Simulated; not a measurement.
## I(V) of Os(0001) + 4 layers Tc(0001) / 4.0 Å vacuum / Os(0001)

What do a few layers of another metal do to the tunnel current? Case: Os(0001) + 4 layers Tc(0001) / 4.0 Å vacuum / Os(0001).

Calculated with an electronic-structure code; plane-wave DFT, PBE, PAW files; density and current solved under bias between two reservoirs (Landauer), atoms on ideal sites; PAW set dft+soft_1.

## (1) Set-up

The cell holds 28 atoms: 24 Os and 4 Tc. Its edges and angles: a = 2.734 Å, b = 2.734 Å, c = 74.326 Å, α = 90.0°, β = 90.0°, γ = 120.0°. It derives from Os and Tc. Regions: left lead, 16 atoms (12 Os and 4 Tc); right lead, 12 atoms (12 Os). Vacuum lies along c.

## (2) Current against voltage

The density is solved on a 8×8 mesh with one point along the slab's normal, since vacuum closes the cell; the transmission takes a finer 18×18 mesh, because tunnelling weighs small parts of the zone. The current is taken at 300 K, and the energy step of 0.036 eV resolves that Fermi function; the density is filled with the wider smearing of 0.1 eV, which the coarser mesh needs. The outer part of each lead acts as a reservoir. Both signs of the bias are run because the two electrodes differ.

Input file input.yaml:

```yaml
crystal:
  lattice:
    - [2.7341, 0.0, 0.0]
    - [-1.36705, 2.3678000565, 0.0]
    - [0.0, 0.0, 74.3263778767]
  atoms:
    - { symbol: Os, position: [0.3333333333, 0.6666666667, 0.094179216] }
    - { symbol: Os, position: [0.6666666667, 0.3333333333, 0.1232382132] }
    - { symbol: Os, position: [0.3333333333, 0.6666666667, 0.1522972103] }
    - { symbol: Os, position: [0.6666666667, 0.3333333333, 0.1813562074] }
    - { symbol: Os, position: [0.3333333333, 0.6666666667, 0.2104152045] }
    - { symbol: Os, position: [0.6666666667, 0.3333333333, 0.2394742016] }
    - { symbol: Os, position: [0.3333333333, 0.6666666667, 0.2685331987] }
    - { symbol: Os, position: [0.6666666667, 0.3333333333, 0.2975921958] }
    - { symbol: Os, position: [0.3333333333, 0.6666666667, 0.3266511929] }
    - { symbol: Os, position: [0.6666666667, 0.3333333333, 0.35571019] }
    - { symbol: Os, position: [0.3333333333, 0.6666666667, 0.3847691872] }
    - { symbol: Os, position: [0.6666666667, 0.3333333333, 0.4138281843] }
    - { symbol: Tc, position: [0.3333333333, 0.6666666667, 0.4432144597] }
    - { symbol: Tc, position: [0.6666666667, 0.3333333333, 0.4729280134] }
    - { symbol: Tc, position: [0.3333333333, 0.6666666667, 0.5026415671] }
    - { symbol: Tc, position: [0.6666666667, 0.3333333333, 0.5323551208] }
    - { symbol: Os, position: [0.6666666667, 0.3333333333, 0.5861718157] }
    - { symbol: Os, position: [0.3333333333, 0.6666666667, 0.6152308128] }
    - { symbol: Os, position: [0.6666666667, 0.3333333333, 0.64428981] }
    - { symbol: Os, position: [0.3333333333, 0.6666666667, 0.6733488071] }
    - { symbol: Os, position: [0.6666666667, 0.3333333333, 0.7024078042] }
    - { symbol: Os, position: [0.3333333333, 0.6666666667, 0.7314668013] }
    - { symbol: Os, position: [0.6666666667, 0.3333333333, 0.7605257984] }
    - { symbol: Os, position: [0.3333333333, 0.6666666667, 0.7895847955] }
    - { symbol: Os, position: [0.6666666667, 0.3333333333, 0.8186437926] }
    - { symbol: Os, position: [0.3333333333, 0.6666666667, 0.8477027897] }
    - { symbol: Os, position: [0.6666666667, 0.3333333333, 0.8767617868] }
    - { symbol: Os, position: [0.3333333333, 0.6666666667, 0.905820784] }
kpoints:
  mp_grid: { grid: [8, 8, 1] }
hamiltonian:
  xc: pbe
  pseudopotentials: { kind: paw, paw: { Os: "soft_1/Os.paw" } }
scf:
  occupations: { method: fermi_dirac, width: 0.1 }
  max_iter: 80
output:
  current_voltage:
    leads: [[5, 7], [21, 23]]
    bias: [0.5, -0.5, 1.0, -1.0]
    kmesh: [18, 18]
    de: 0.036
    electrode_ends: [15, 16]
  write_potential: true
  write_density: true
  volumetric_format: npy
  elf: true
```

The run is started by

```
$ dft run input.yaml --threads 4 --pin off --max-ram 15360MiB --backend cpu --events-out ev --progress --plain --runs-dir out
```

Numbers of over 12 decimals in the logs are rounded to 6 here.

The program printed:

```text
Engine: dft, x86_64-unknown-linux-gnu
Pseudopotentials: kind: paw
Pseudopotential: Os, paw, valence charge 16, recommended cutoff 420 eV (normal), soft_1/Os.paw
Pseudopotential: Tc, paw, valence charge 15, recommended cutoff 500 eV (normal), Tc.paw
Functional definition: PBE
  parameter kappa = 0.804
  parameter beta = 0.066725
  exchange = pbe_x(kappa = kappa, mu = beta*pi^2/3)
  correlation = pbe_c(beta = beta)
Crystal: 28 atoms, lattice volume = 481.174 Å³
Basis set: ecut = 500 eV, 11899 PW (Γ)
Bands: 267, of which v1, the nominal top of the filled ones, is band 222 counted from 1 (221 counted from 0)
Symmetry: 6 space group operations
Space group: P3m1 (ITA 156), of the structure as read, at distance tolerance 7.8e-5 Å
k-points: 10 of 64 (time reversal used)
Non-local potential: Os, projectors of the file, l = 0: 3, l = 1: 2, l = 2: 2, l = 3: 1
Non-local potential: Tc, projectors of the file, l = 0: 3, l = 1: 3, l = 2: 2, l = 3: 2
PAW form: soft (Blöchl's): semilocal exchange-correlation on the pseudo side does not see the compensation charge
PAW one-centre angular grid: Os, 590 points (default); XC on 64 Gauss nodes
PAW one-centre angular grid: Tc, 590 points (default); XC on 64 Gauss nodes
Initial density: superposition of atomic densities (neutral atoms: chi_scale 0, normalization atom)
Initial wavefunctions: pseudopotential atomic-orbital guess
Functional: x = pbe(κ = 0.804, μ = 0.219515), c = pbe(β = 0.066725)
SCF iter   1: F=—  HF=-294863.367836 eV  |F-HF|=—  |Δ(HF+E_count)|=         —  Δρ=8.06e-2  dr2=3.41e3  ethr=3.10e-3  ⟨swp⟩=7.1  Hψ=10270  notcnv=0  defer=17
preconditioner: auto → LDOS  [metal: Δε(μ)=0.002 eV  Ē_g=6.015 eV  σ=0.100 eV  W_gap=0.00  n_scr=128 (ndim 8)  ℏωp=25.1 eV  f_vac=0.150  D(μ)=22.94/eV (n_scr^D=242)  β→1.0]
SCF iter   2: F=—  HF=-294854.136368 eV  |F-HF|=—  |Δ(HF+E_count)|=    9.23e0  Δρ=4.67e-2  dr2=2.64e1  ethr=3.10e-3  ⟨swp⟩=3.0  Hψ=5937  notcnv=0  defer=53
SCF iter   3: F=—  HF=-294852.056649 eV  |F-HF|=—  |Δ(HF+E_count)|=    2.08e0  Δρ=2.48e-2  dr2=7.35e0  ethr=3.10e-3  ⟨swp⟩=3.2  Hψ=6390  notcnv=0  defer=40
SCF iter   4: F=—  HF=-294850.455593 eV  |F-HF|=—  |Δ(HF+E_count)|=    1.60e0  Δρ=4.22e-3  dr2=3.09e-1  ethr=1.66e-3  ⟨swp⟩=2.9  Hψ=5403  notcnv=0  defer=37
SCF iter   5: F=—  HF=-294850.429442 eV  |F-HF|=—  |Δ(HF+E_count)|=   2.62e-2  Δρ=1.61e-3  dr2=1.13e-1  ethr=6.96e-5  ⟨swp⟩=2.8  Hψ=5301  notcnv=0  defer=37
SCF iter   6: F=—  HF=-294850.426218 eV  |F-HF|=—  |Δ(HF+E_count)|=   3.22e-3  Δρ=6.93e-4  dr2=1.91e-2  ethr=2.54e-5  ⟨swp⟩=1.8  Hψ=3322  notcnv=0  defer=37
SCF iter   7: F=—  HF=-294850.425813 eV  |F-HF|=—  |Δ(HF+E_count)|=   4.05e-4  Δρ=2.48e-4  dr2=2.24e-3  ethr=4.29e-6  ⟨swp⟩=2.0  Hψ=3388  notcnv=0  defer=37
SCF iter   8: F=—  HF=-294850.425759 eV  |F-HF|=—  |Δ(HF+E_count)|=   5.37e-5  Δρ=8.95e-5  dr2=9.41e-5  ethr=5.04e-7  ⟨swp⟩=2.4  Hψ=3857  notcnv=0  defer=37
SCF iter   9: F=—  HF=-294850.427126 eV  |F-HF|=—  |Δ(HF+E_count)|=   1.37e-3  Δρ=3.85e-5  dr2=2.04e-5  ethr=2.12e-8  ⟨swp⟩=3.0  Hψ=4811  notcnv=0  defer=37
SCF iter  10: F=—  HF=-294850.427124 eV  |F-HF|=—  |Δ(HF+E_count)|=   1.41e-6  Δρ=1.61e-5  dr2=4.61e-6  ethr=4.59e-9  ⟨swp⟩=2.3  Hψ=4179  notcnv=0  defer=37
SCF iter  11: F=—  HF=-294850.427124 eV  |F-HF|=—  |Δ(HF+E_count)|=   1.96e-8  Δρ=5.89e-6  dr2=8.57e-7  ethr=1.04e-9  ⟨swp⟩=2.6  Hψ=4161  notcnv=0  defer=37
SCF iter  12: F=—  HF=-294850.427124 eV  |F-HF|=—  |Δ(HF+E_count)|=   3.63e-8  Δρ=2.19e-6  dr2=1.15e-7  ethr=1.93e-10  ⟨swp⟩=2.3  Hψ=3683  notcnv=0  defer=37
SCF iter  13: F=-294850.427124 eV  HF=-294850.427124 eV  |F-HF|=1.80e-8  |Δ(HF+E_count)|=   5.24e-9  Δρ=9.77e-7  dr2=2.24e-8  ethr=2.25e-11  ⟨swp⟩=9.0  Hψ=6695  notcnv=0
SCF 1 converged in 13 iterations: F = -294850.427124 eV  dr2 = 2.24e-8
  greatest PAW one-centre occupation: 1.000 electrons in one spin orbital (limit 2), on the Os atom at site 11 (counted from 0), in its partial waves of l = 0
bias +0 V, iteration  1: dr2 2.46e-1 eV, mean Fermi level 19.8369 eV
bias +0 V, iteration  2: dr2 1.14e-2 eV, mean Fermi level 19.8391 eV
bias +0 V, iteration  3: dr2 1.02e-3 eV, mean Fermi level 19.8396 eV
bias +0 V, iteration  4: dr2 8.14e-5 eV, mean Fermi level 19.8399 eV
bias +0 V, iteration  5: dr2 7.14e-6 eV, mean Fermi level 19.8400 eV
bias +0 V, iteration  6: dr2 8.16e-7 eV, mean Fermi level 19.8401 eV
bias +0 V, iteration  7: dr2 1.45e-7 eV, mean Fermi level 19.8401 eV
bias +0 V, iteration  8: dr2 1.66e-8 eV, mean Fermi level 19.8401 eV
bias +0.5 V, iteration  1: dr2 4.54e2 eV, mean Fermi level 19.8202 eV
bias +0.5 V, iteration  2: dr2 6.98e1 eV, mean Fermi level 19.8161 eV
bias +0.5 V, iteration  3: dr2 5.13e-1 eV, mean Fermi level 19.8192 eV
bias +0.5 V, iteration  4: dr2 1.55e-2 eV, mean Fermi level 19.8192 eV
bias +0.5 V, iteration  5: dr2 6.78e-4 eV, mean Fermi level 19.8193 eV
bias +0.5 V, iteration  6: dr2 2.11e-4 eV, mean Fermi level 19.8190 eV
bias +0.5 V, iteration  7: dr2 2.27e-5 eV, mean Fermi level 19.8189 eV
bias +0.5 V, iteration  8: dr2 2.04e-6 eV, mean Fermi level 19.8190 eV
bias +0.5 V, iteration  9: dr2 1.19e-7 eV, mean Fermi level 19.8190 eV
bias +0.5 V, iteration 10: dr2 1.16e-8 eV, mean Fermi level 19.8190 eV
bias -0.5 V, iteration  1: dr2 1.11e0 eV, mean Fermi level 19.8641 eV
bias -0.5 V, iteration  2: dr2 1.09e-1 eV, mean Fermi level 19.8634 eV
bias -0.5 V, iteration  3: dr2 1.42e-3 eV, mean Fermi level 19.8643 eV
bias -0.5 V, iteration  4: dr2 1.89e-4 eV, mean Fermi level 19.8645 eV
bias -0.5 V, iteration  5: dr2 8.77e-5 eV, mean Fermi level 19.8641 eV
bias -0.5 V, iteration  6: dr2 7.04e-6 eV, mean Fermi level 19.8641 eV
bias -0.5 V, iteration  7: dr2 2.27e-6 eV, mean Fermi level 19.8641 eV
bias -0.5 V, iteration  8: dr2 4.67e-7 eV, mean Fermi level 19.8641 eV
bias -0.5 V, iteration  9: dr2 3.75e-8 eV, mean Fermi level 19.8641 eV
bias +1 V, iteration  1: dr2 1.27e0 eV, mean Fermi level 19.7925 eV
bias +1 V, iteration  2: dr2 1.32e-1 eV, mean Fermi level 19.7943 eV
bias +1 V, iteration  3: dr2 1.24e-2 eV, mean Fermi level 19.7952 eV
bias +1 V, iteration  4: dr2 1.76e-3 eV, mean Fermi level 19.7944 eV
bias +1 V, iteration  5: dr2 6.39e-4 eV, mean Fermi level 19.7938 eV
bias +1 V, iteration  6: dr2 3.35e-5 eV, mean Fermi level 19.7939 eV
bias +1 V, iteration  7: dr2 1.41e-5 eV, mean Fermi level 19.7940 eV
bias +1 V, iteration  8: dr2 6.70e-7 eV, mean Fermi level 19.7940 eV
bias +1 V, iteration  9: dr2 7.17e-8 eV, mean Fermi level 19.7940 eV
bias -1 V, iteration  1: dr2 1.85e1 eV, mean Fermi level 19.9025 eV
bias -1 V, iteration  2: dr2 5.16e-1 eV, mean Fermi level 19.9012 eV
bias -1 V, iteration  3: dr2 2.79e-2 eV, mean Fermi level 19.9019 eV
bias -1 V, iteration  4: dr2 1.05e-2 eV, mean Fermi level 19.9026 eV
bias -1 V, iteration  5: dr2 2.05e-3 eV, mean Fermi level 19.9011 eV
bias -1 V, iteration  6: dr2 5.15e-4 eV, mean Fermi level 19.9010 eV
bias -1 V, iteration  7: dr2 2.51e-5 eV, mean Fermi level 19.9010 eV
bias -1 V, iteration  8: dr2 4.67e-6 eV, mean Fermi level 19.9012 eV
bias -1 V, iteration  9: dr2 1.18e-6 eV, mean Fermi level 19.9011 eV
bias -1 V, iteration 10: dr2 6.69e-8 eV, mean Fermi level 19.9011 eV
transmission: 222 of 2220 steps passed
transmission: 444 of 2220 steps passed
[...]
transmission: 2220 of 2220 steps passed
WARN: The output density's exchange-correlation potential varies sharply where the density is thin. Do not read a vacuum level from v_tot or v_xc, or from such a field of the output density. On a cell that repeats whose density bears no net charge and no dipole along the vacuum's axis use v_es (v_loc + v_h of the components); under efield.dipole_correction with no amplitude use v_es + v_field, which holds any externa [...]
SCF converged after 13 iterations
Free energy (F): -294850.427124 eV
Harris-Foulkes:  -294850.427124 eV  (|F-HF|=1.80e-8)
Internal energy: -294849.793551 eV  (E = F + TS)
E sigma→0 (E₀):  -294850.110338 eV
Entropy (-TS):   -0.633574 eV (-22.628 meV/atom)
Fermi energy:    19.831390 eV
--- Per-component energies (eV) ---
  E_band       = -4236.763239
  E_kinetic    = 14296.742265
  E_local      = -751717.420006  (includes V_loc(G=0)·N_el)
  E_nonlocal   = 5851.718290
  E_hartree    = 370445.738687
  E_xc         = -6568.260706
  E_vxc        = -7085.985868  (∫ρ·V_xc dr)
  E_paw        = -230244.192081  (= ΣΔE_a)
  E_vpaw       = -6473.296752  (= ΣTr[D̂ρ^β])
  E_aug_tail   = 0.005777  (compensation charges beyond the density's cutoff)
  E_ewald      = 303085.874223
  E_smearing   = -0.633574  (= −TS)
  E_closure    = -0.000000  (closes the sum)
  Σ components = -294850.427124   (vs F -294850.427124, Δ=0.00e0)
--- Band table (eV; the first three rows and the last of 10) ---
  k-point 0: bands = [... 218 lower, 18.4550, 18.4550, 18.7309, 18.7448, 18.7448, 18.7676, 18.7676, 18.7710, ... 41 higher]
  k-point 1: bands = [... 218 lower, 18.3497, 18.4132, 18.4670, 18.4696, 18.5717, 18.6244, 18.6309, 18.6330, ... 41 higher]
  k-point 2: bands = [... 218 lower, 19.0442, 19.1069, 19.1262, 19.1369, 19.2006, 19.3242, 19.3948, 19.4054, ... 41 higher]
  k-point 9: bands = [... 218 lower, 20.6886, 20.7375, 20.8133, 20.8220, 21.1897, 21.1942, 21.2335, 21.2406, ... 41 higher]
--- Current–voltage curve ---
  leads      : [5, 7] from 7.00 to 30.76 and [21, 23] from 43.57 to 67.33 Å, reservoirs outside 22.12 and 52.21
  electrodes : end at 39.57 and 43.57 Å
  density    : 295 bands, filled at a thermal energy of 1.000e-1 eV; current at 300 K
  bias (V)   current (A)   every other point   every other energy   edges, levels   drop (V)   electrons moved   misfit (meV)   iterations
        +0      0.0000e0            0.0000e0             0.0000e0        0.0000e0     +0.000            0.00e0           69.8   8
      +0.5     6.8030e-6           5.4223e-6            6.8119e-6       3.5049e-9     +0.447           5.85e-3           51.0   10
      -0.5    -7.5471e-6          -7.8576e-6           -7.5402e-6       6.2338e-8     -0.426          -2.33e-3           90.7   9
        +1     1.2075e-5           1.0840e-5            1.2106e-5       1.2355e-7     +0.894           1.03e-2           55.0   9
        -1    -1.5235e-5          -1.5053e-5           -1.5265e-5       2.0065e-8     -0.793          -1.62e-3          136.3   10
  At 0 V the conductance is 1.7183e-5 S, 2.6542e14 S/m².
```

Run time: 18 min. Hardware: 4 threads of Intel Xeon Platinum 8488C (Sapphire Rapids), shared host; peak memory 4.7 GiB.

This step gave:

- free energy: -294850.4271 eV
- energy at zero smearing: -294850.1103 eV
- Fermi energy: 19.83 eV
- conductance at 0 V: 2.65e14 S/m²
- conductance at 0 V per cell: 0.2218 G₀
- current at 0.5 V: 6.80e-6 A
- voltage drop at 0.5 V: 0.4475 V
- current at -0.5 V: -7.55e-6 A
- voltage drop at -0.5 V: -0.4256 V
- current at 1 V: 1.21e-5 A
- voltage drop at 1 V: 0.8944 V
- current at -1 V: -1.52e-5 A
- voltage drop at -1 V: -0.7925 V
- cell area: 6.474 Å²
- I/V at the lowest positive bias, per cell: 0.1756 G₀

Cell area 6.474 Å². Table of current through one cell, I by bias:

| bias (V) | current through one cell, I (μA) |
| --- | --- |
| -1.000 | -15.2 |
| -0.500 | -7.55 |
| 0.000 | 0 |
| 0.500 | 6.80 |
| 1.000 | 12.1 |

Curves for up to five of the biases; the window between the two Fermi levels is ±V/2. The transmission per spin, zone mean by energy, zero at the mean Fermi level; read off at these points:

| energy (eV) | 0 V | 0.5 V | -0.5 V | 1 V | -1 V |
| --- | --- | --- | --- | --- | --- |
| -0.792 | - | - | - | 0.124 | 0.0921 |
| -0.684 | - | - | - | 0.0996 | 0.101 |
| -0.576 | - | - | - | 0.105 | 0.101 |
| -0.468 | - | 0.137 | 0.122 | 0.0841 | 0.128 |
| -0.324 | - | 0.105 | 0.139 | 0.126 | 0.197 |
| -0.216 | 0.164 | 0.118 | 0.174 | 0.0998 | 0.237 |
| -0.108 | 0.158 | 0.136 | 0.177 | 0.124 | 0.203 |
| 0.000 | 0.236 | 0.163 | 0.204 | 0.139 | 0.168 |
| 0.108 | 0.247 | 0.198 | 0.189 | 0.193 | 0.170 |
| 0.144 | 0.264 | 0.202 | 0.222 | 0.200 | 0.176 |
| 0.216 | 0.231 | 0.257 | 0.203 | 0.210 | 0.196 |
| 0.324 | - | 0.292 | 0.205 | 0.215 | 0.223 |
| 0.468 | - | 0.248 | 0.224 | 0.255 | 0.240 |
| 0.576 | - | - | - | 0.227 | 0.187 |
| 0.684 | - | - | - | 0.221 | 0.176 |
| 0.792 | - | - | - | 0.242 | 0.240 |

The open channels of the leads at 0 V, zone mean by energy, zero at the Fermi level:

| energy (eV) | channels left | channels right |
| --- | --- | --- |
| -0.288 | 1.23 | 1.23 |
| -0.252 | 1.23 | 1.23 |
| -0.216 | 1.23 | 1.23 |
| -0.180 | 1.23 | 1.23 |
| -0.144 | 1.23 | 1.23 |
| -0.108 | 1.21 | 1.21 |
| -0.072 | 1.17 | 1.19 |
| -0.036 | 1.28 | 1.28 |
| 0.000 | 1.19 | 1.19 |
| 0.036 | 1.23 | 1.23 |
| 0.072 | 1.23 | 1.23 |
| 0.108 | 1.23 | 1.23 |
| 0.144 | 1.21 | 1.21 |
| 0.180 | 1.21 | 1.21 |
| 0.216 | 1.21 | 1.21 |
| 0.252 | 1.21 | 1.21 |
| 0.288 | 1.21 | 1.21 |

Table of Hartree potential energy less that at 0 V, planar mean by z:

| z (Å) | 0.5 V (eV) | -0.5 V (eV) | 1 V (eV) | -1 V (eV) |
| --- | --- | --- | --- | --- |
| 0.0 | -0.0234 | 0.0211 | -0.0503 | 0.0577 |
| 2.5 | 0.0974 | -0.0993 | 0.191 | -0.183 |
| 5.0 | 0.210 | -0.209 | 0.417 | -0.404 |
| 7.5 | 0.229 | -0.226 | 0.454 | -0.439 |
| 10.0 | 0.228 | -0.225 | 0.453 | -0.437 |
| 12.5 | 0.224 | -0.220 | 0.445 | -0.424 |
| 15.0 | 0.216 | -0.211 | 0.431 | -0.406 |
| 17.5 | 0.210 | -0.205 | 0.422 | -0.393 |
| 20.0 | 0.202 | -0.202 | 0.405 | -0.387 |
| 22.5 | 0.198 | -0.198 | 0.400 | -0.378 |
| 25.0 | 0.201 | -0.195 | 0.400 | -0.371 |
| 27.5 | 0.201 | -0.193 | 0.398 | -0.361 |
| 30.0 | 0.201 | -0.189 | 0.390 | -0.350 |
| 32.5 | 0.196 | -0.181 | 0.372 | -0.327 |
| 35.0 | 0.179 | -0.157 | 0.326 | -0.282 |
| 37.5 | 0.151 | -0.123 | 0.281 | -0.247 |
| 40.0 | 0.164 | -0.125 | 0.299 | -0.235 |
| 42.5 | -0.200 | 0.147 | -0.311 | 0.164 |
| 45.0 | -0.227 | 0.198 | -0.403 | 0.315 |
| 47.5 | -0.238 | 0.209 | -0.455 | 0.344 |
| 50.0 | -0.251 | 0.223 | -0.489 | 0.384 |
| 52.5 | -0.245 | 0.228 | -0.493 | 0.422 |
| 55.0 | -0.248 | 0.240 | -0.500 | 0.465 |
| 57.5 | -0.256 | 0.252 | -0.519 | 0.500 |
| 60.0 | -0.262 | 0.262 | -0.531 | 0.531 |
| 62.5 | -0.268 | 0.270 | -0.541 | 0.551 |
| 65.0 | -0.271 | 0.274 | -0.548 | 0.560 |
| 67.5 | -0.272 | 0.274 | -0.548 | 0.562 |
| 70.0 | -0.228 | 0.228 | -0.460 | 0.471 |
| 72.5 | -0.111 | 0.109 | -0.226 | 0.234 |

Electrostatic potential energy in the ca plane at fractional y = 0.333, with atoms of Os and Tc within 0.2 Å of it. With pseudopotentials it is smooth inside the atoms' cores, unlike the true potential.

Ten even steps from '0' (-78 eV) to '9' (20 eV), each cell a mean:
```
99999854579999999854589999999853589999999863
99999632259999999632369999999610069999999720
99999521258999999521259999999500059999999610
99999632369999999632369999999720069999999720
98899865689988899865689998999975689998999975
76789998999976799998999987899999999987899999
76789999999976789999999976799999999986799999
87799988899987899988899987899998999987899998
```
Columns run along c (16.0 Å, from fractional 0.32 to 0.54 of the cell; values clipped at the 3rd and 97th percentile), rows up along a (2.7 Å). Atoms in or near the plane, at fractional coordinates: Os at (0.36, 0.67), Os at (0.41, 0.67), Tc at (0.47, 0.67), Tc at (0.53, 0.67).

ELF in the ca plane at fractional y = 0.333, with atoms of Os and Tc within 0.2 Å of it. It is the smooth field of the valence electrons, not physical close to the nuclei.

Ten even steps from '0' (0.09) to '9' (0.72), each cell a mean:
```
33379842322233369851000113576444333343576434
42597972443343597983000014777634333434777634
42693883443343594793000015866633333434757633
43599972432243499982000014778634323434777534
33257632323223357741000112565444333343465333
23323223235422323322100123343332354333333332
12333333246522322333100134443332354224444432
23223223235423323321100123343333344333333333
```
Columns run along c (16.0 Å, from fractional 0.45 to 0.67 of the cell), rows up along a (2.7 Å). Atoms in or near the plane, at fractional coordinates: Tc at (0.47, 0.67), Tc at (0.53, 0.67), Os at (0.59, 0.67), Os at (0.64, 0.67).

Valence density in the ca plane at fractional y = 0.333, with atoms of Os and Tc within 0.2 Å of it. It is the smooth field of the valence electrons, not physical close to the nuclei.

Values in e/Å³, 5 rows by 16 columns, each cell a mean:
```
0.5 0.5 3.8 1.7 0.5 0.5 2.4 3.2 0.4 0.4 0.8 4.2 0.7 0.4 0.4 3.1
0.4 0.6 6.6 3.1 0.4 0.4 4.3 5.6 0.4 0.3 1.4 7.0 1.3 0.3 0.4 5.2
0.6 0.5 3.6 1.7 0.5 0.5 2.3 3.0 0.4 0.5 0.8 4.0 0.7 0.5 0.4 3.0
1.3 0.5 0.6 0.5 1.0 0.9 0.5 0.6 0.6 1.1 0.4 0.6 0.4 1.2 0.5 0.5
1.3 0.5 0.6 0.5 1.0 0.8 0.5 0.6 0.5 1.1 0.3 0.6 0.3 1.1 0.5 0.5
```
Columns run along c (16.0 Å, from fractional 0.32 to 0.54 of the cell), rows up along a (2.7 Å). Atoms in or near the plane, at fractional coordinates: Os at (0.36, 0.67), Os at (0.41, 0.67), Tc at (0.47, 0.67), Tc at (0.53, 0.67).

The biased cycles converged, and the potential of a lead differs from one period to the next by at most 136 meV, more than the few hundredths of an eV wanted.

By hand: at 1 V the transmission averages 0.156 per spin between −V/2 and V/2, so I ≈ G0 T V = 7.748×10⁻⁵ S × 0.156 × 1 V = 1.2e-5 A, against 1.2e-5 A from the program's sum.

## (3) Differences of the sweep

This step: plane-wave DFT, PBE, PAW files; density and current solved under bias between two reservoirs (Landauer), differences of the sweep; PAW set dft+soft_1.

dI/dV by differences against bias:

| bias (V) | dI/dV by differences (G0 a cell) |
| --- | --- |
| -0.750 | 0.198 |
| -0.250 | 0.195 |
| 0.250 | 0.176 |
| 0.750 | 0.136 |

Rectification, by row:

| \|V\| (V) | I(+V) / \|I(-V)\| |
| --- | --- |
| 0.5 | 0.9014 |
| 1 | 0.7926 |

[end of part 1 of 2]

[Logs are printed without paths, hosts, clocks, repeated set-up lines and the standing remarks that a program may print on its own settings, such as how far it seeks lower states.]

[Hosts, paths, dates, database ids (printed as entryN), source tags and the programs' standing remarks are cut or masked in the printed files.]
